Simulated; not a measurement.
# From PBEsol to G0W0: SbAs (honeycomb monolayer)

Aim: the quasiparticle gap of SbAs (honeycomb monolayer), starting from PBEsol.

Main program and level: unnamed code; PBEsol, then G0W0 on it, plane waves, PAW.

Report form: the programs' logs are mostly left out.

## 1. Set-up

The cell holds 2 atoms: 1 As and 1 Sb. Cell: a = 3.773 Å, b = 3.773 Å, c = 26.200 Å, α = 90.0°, β = 90.0°, γ = 120.0°. Vacuum lies along c.

The structure was relaxed with PBEsol-D3(BJ). The runs that relaxed it are not among those shown. Spin-orbit coupling is left out unless a step names it. The Coulomb interaction is cut off across the vacuum.

## 2. The PBEsol band structure

The cheap functional maps the bands first; the places of the edges decide which points the dearer methods must see.

This step: DFT, PBEsol, plane waves, PAW; PAW set soft_1.

Input file input.yaml:

```yaml
crystal:
  lattice:
    - [3.7728062046, 0.0, 0.0]
    - [-1.8864031023, 3.2673460168, 0.0]
    - [0.0, 0.0, 26.2]
  atoms:
    - { symbol: As, position: [0.3333333333, 0.6666666667, 0.5288420073] }
    - { symbol: Sb, position: [0.6666666667, 0.3333333333, 0.4711579927] }
  periodic: [true, true, false]
kpoints:
  mp_grid: { grid: [6, 6, 1] }
  band_path:
    path:
      - [0, 0, 0]
      - [0.5, 0, 0]
      - [0.3333333333333, 0.3333333333333, 0]
      - [0, 0, 0]
    npoints: 10
hamiltonian:
  xc: pbesol
  pseudopotentials: { kind: paw, paw: { folder: soft_1 }, xc_functional: pbe }
scf:
  occupations: { method: fermi_dirac, width: 0.02 }
  n_extra_bands: 4
output:
  eigenvalues: true
  write_density: true
  write_potential: true
  elf: true
  volumetric_format: npy
```

The run is started by

```bash
$ dft run input.yaml --threads 8 --pin off --max-ram 17510MiB --backend cpu --events-out ev --progress --plain --runs-dir out
```

Run time: 2.1 s. Hardware: 8 threads of Arm Neoverse V1, shared host; peak memory 0.63 GiB.

This step gave:

```yaml
filled_bands: 15
gap: 1.305 eV
valence_top_at: Γ
conduction_bottom_at: k = (0.000, 0.333, 0.000)
least_direct_gap: 1.885 eV
cell_height: 26.2 Å
thickness_between_outer_atoms: 1.511 Å
ionisation_potential_top_face: 5.179 eV
electron_affinity_top_face: 3.874 eV
```

The gap is indirect, with the least direct gap 0.58 eV higher.

Electronic bands along the path, in eV, zero at the top of the highest nominally filled band:

| point | band 12 | band 13 | band 14 | band 15 | band 16 | band 17 | band 18 | band 19 |
| --- | --- | --- | --- | --- | --- | --- | --- | --- |
| Γ | -6.96 | -0.85 | 0.00 | 0.00 | 1.89 | 3.38 | 3.38 | 4.46 |
| halfway | -7.00 | -3.13 | -1.09 | -0.66 | 1.48 | 3.87 | 4.12 | 5.23 |
| M | -8.40 | -3.45 | -1.79 | -1.72 | 1.65 | 2.71 | 4.10 | 5.51 |
| halfway | -8.45 | -3.69 | -2.49 | -1.68 | 2.06 | 3.35 | 3.70 | 6.03 |
| K | -8.66 | -4.23 | -2.27 | -1.88 | 1.46 | 3.65 | 4.41 | 7.29 |
| halfway | -7.11 | -3.16 | -2.17 | -0.62 | 2.39 | 3.17 | 4.28 | 5.57 |
| Γ | -6.96 | -0.85 | 0.00 | 0.00 | 1.89 | 3.38 | 3.38 | 4.46 |

Valence density in the ca plane at fractional y = 0.333, with atoms of Sb within 0.2 Å of it. It is the smooth field of the valence electrons, not physical close to the nuclei.

Ten steps, logarithmic in the rise over the least value, from '0' (0 e/Å³) to '9' (12 e/Å³), each cell a mean:
```
00000000000000000123332221100000000000000000
00000000000000001246764211000000000000000000
00000000000000001368985210000000000000000000
00000000000000001369995210000000000000000000
00000000000000001247874211000000000000000000
00000000000000000124443221100000000000000000
00000000000000000112222222100000000000000000
00000000000000000001112222110000000000000000
00000000000000000001112222110000000000000000
00000000000000000011222222100000000000000000
```
Columns run along c (16.0 Å, from fractional 0.19 to 0.81 of the cell), rows up along a (3.8 Å). Atoms in or near the plane, at fractional coordinates: Sb at (0.47, 0.67).

Electrostatic potential energy in the ca plane at fractional y = 0.333, with atoms of Sb within 0.2 Å of it. With pseudopotentials it is smooth inside the atoms' cores, unlike the true potential.

Ten even steps from '0' (-39 eV) to '9' (0 eV), each cell a mean:
```
99999999999999999875347889999999999999999999
99999999999999999730003789999999999999999999
99999999999999999600000689999999999999999999
99999999999999999600000689999999999999999999
99999999999999999720003789999999999999999999
99999999999999999864346889999999999999999999
99999999999999999988788888999999999999999999
99999999999999999999998877899999999999999999
99999999999999999999998877899999999999999999
99999999999999999988888888999999999999999999
```
Columns run along c (16.0 Å, from fractional 0.19 to 0.81 of the cell; values clipped at the 3rd and 97th percentile), rows up along a (3.8 Å). Atoms in or near the plane, at fractional coordinates: Sb at (0.47, 0.67).

## 3. The quasiparticle correction

Now the one-shot GW correction: screening in the RPA, then the self-energy of the levels asked for. This step takes PAW set soft_1 files.

This step: G0W0 on PBEsol, plane waves, PAW; PAW set soft_1.

input.yaml, the sections that differ from step 2:

```yaml
kpoints:
  mp_grid: { grid: [6, 6, 1] }
scf:
  occupations: { method: fixed }
  convergence: { dr2_threshold: 1.0e-10 }
gw:
  n_empty_bands: 476
  ecut_chi: 75.0
  qp_bands: [v2, c2]
  qp_kpoints: band_edges
  screening: { model: contour_deformation }
# crystal, hamiltonian: as in step 2
# output: removed
```

Wall time 2.7 min (8 threads); peak memory 7.4 GiB; 21 min of CPU time.

This step gave:

```yaml
bands_summed: 491
plane_waves_in_the_screening_matrix: 499
q_points_in_the_mesh: 36
g0w0_gap_on_the_mesh: 2.106 eV
k_of_the_valence_top: 0, 0, 0
k_of_the_conduction_bottom: 0, 0.3333, 0
starting_gap_on_the_mesh: 1.305 eV
z_at_the_valence_top: 0.7269
z_at_the_conduction_bottom: 0.7390
least_direct_g0w0_gap_on_the_computed_points: 2.885 eV
```

The gap on the mesh goes from 1.31 eV to 2.11 eV, a correction of +0.80 eV. Between the two edge states, bare exchange in place of the xc potential would open the gap by 4.56 eV, and correlation takes back 3.76 eV.

Limits: finite bands, cutoff and mesh; coarse mesh for a sheet; no spin-orbit coupling. v1 is the top filled band, c1 the lowest empty one. Levels before and after the correction, in eV, zero at the valence-band top of each column:

|  | conduction bottom | valence top |
| --- | --- | --- |
| Kohn-Sham | 1.31 | 0.00 |
| G0W0 | 2.11 | 0.00 |

|  | level | occupation | energy (eV) |
| --- | --- | --- | --- |
| Kohn-Sham | Γ v2-v1 | 2 | 0.000 |
| Kohn-Sham | Γ c1 | 0 | 1.885 |
| Kohn-Sham | Γ c2 | 0 | 3.376 |
| Kohn-Sham | (0 0.333 0) v2 | 2 | -1.469 |
| Kohn-Sham | (0 0.333 0) v1 | 2 | -0.937 |
| Kohn-Sham | (0 0.333 0) c1 | 0 | 1.305 |
| Kohn-Sham | (0 0.333 0) c2 | 0 | 3.388 |
| G0W0 | Γ v2-v1 | 2 | 0.000 |
| G0W0 | Γ c1 | 0 | 2.885 |
| G0W0 | Γ c2 | 0 | 4.320 |
| G0W0 | (0 0.333 0) v2 | 2 | -1.540 |
| G0W0 | (0 0.333 0) v1 | 2 | -1.063 |
| G0W0 | (0 0.333 0) c1 | 0 | 2.106 |
| G0W0 | (0 0.333 0) c2 | 0 | 4.197 |

How the two edges are built up, in eV (the quasiparticle level is the starting level plus Σx plus Σc less Vxc):

| run | edge | start | Σx | Σc | Vxc | Z | QP |
| --- | --- | --- | --- | --- | --- | --- | --- |
| G0W0 | valence top | -5.02 | -15.83 | 0.72 | -14.72 | 0.73 | -5.41 |
| G0W0 | conduction bottom | -3.71 | -8.03 | -3.04 | -11.49 | 0.74 | -3.30 |

## 4. Spin-orbit coupling

Spin-orbit coupling can split or shift the edges; a non-collinear run measures by how much.

This step: DFT, PBEsol with spin-orbit coupling, plane waves, PAW; PAW set soft_1.

Input file input.yaml:

```yaml
crystal:
  lattice:
    - [3.7728062046, 0.0, 0.0]
    - [-1.8864031023, 3.2673460168, 0.0]
    - [0.0, 0.0, 26.2]
  atoms:
    - { symbol: As, position: [0.3333333333, 0.6666666667, 0.5288420073] }
    - { symbol: Sb, position: [0.6666666667, 0.3333333333, 0.4711579927] }
  periodic: [true, true, false]
kpoints:
  mp_grid: { grid: [6, 6, 1] }
  band_path:
    path:
      - [0.0, 0.0, 0.0]
      - [0.5, 0.0, 0.0]
      - [0.3333333333, 0.3333333333, 0.0]
      - [0.0, 0.3333333333, 0.0]
    npoints: 1
hamiltonian:
  xc: pbesol
  pseudopotentials: { kind: paw_fr, paw: { folder: soft_1 }, xc_functional: pbe }
scf:
  occupations: { method: fixed }
  n_extra_bands: 8
magnetization:
  noncollinear: true
  spin_orbit: true
output:
  eigenvalues: true
```

The job ended after 5.8 s (8 threads; peak memory 1.5 GiB; 41 s of CPU time).

Numbers from this step:

* gap: 1.098 eV
* valence top at: Γ
* conduction bottom at: k = (0.000, 0.333, 0.000)
* least direct gap: 1.682 eV
* cell height: 26.2 Å
* thickness between outer atoms: 1.511 Å
* ionisation potential (top face): 5.000 eV
* electron affinity (top face): 3.902 eV

The gap stands −0.21 eV against PBEsol.

With spin-orbit coupling the PBEsol gap goes from 1.305 eV to 1.098 eV, a change of −0.207 eV, read at the same corners and edge points and on the mesh. Added to the G0W0 gap, 2.106 eV, it gives 1.898 eV.

## 5. What came out

```yaml
pbesol_gap: 1.30 eV, indirect
g0w0_gap_on_the_mesh: 2.11 eV, from k = Γ to k = (0.000, 0.333, 0.000)
with_the_spin_orbit_change: 1.90 eV
gw_settings: 6×6×1 mesh, 476 empty bands, screening to 75 eV, PAW set soft_1 files
known_limits: not at the basis limit; coarse mesh for a sheet
```

**Reading.** G0W0 changes the gap by +0.80 eV, from 1.31 eV to 2.11 eV on the mesh: the valence edge shifts by −0.39 eV and the conduction edge by +0.41 eV on the run's own scale; in a sheet such absolute shifts are far from their band limit. Z is 0.73 and 0.74 at the edges, as usual for well-defined quasiparticles. The GW step took 2.7 min, about 79 times the 2.1 s of the PBEsol step. The run is at finite bands, cutoff and mesh; with a second rung (207 bands and 41 eV gave 1.93 eV, 491 bands and 75 eV 2.11 eV), a line in one over the bands estimates the limit at 2.23 eV on this mesh. The mesh in the plane is coarse for a sheet; gap and any exciton binding can still move on denser ones.

[Paths, hosts, dates, memory and timing lines, banners, echoed tables and standing remarks are left out of the program output.]

[Logs are printed without paths, hosts, clocks, repeated set-up lines and the standing remarks that a program may print on its own settings, such as how far it seeks lower states.]

[Runs of the session that timed out or met a known fault of the program may be left out.]

[Cells called generated may have been cut or substituted from an entry of the Crystallography Open Database or the Materials Project.]

[Hosts, paths, dates, database ids (printed as entryN), source tags and the programs' standing remarks are cut or masked in the printed files.]
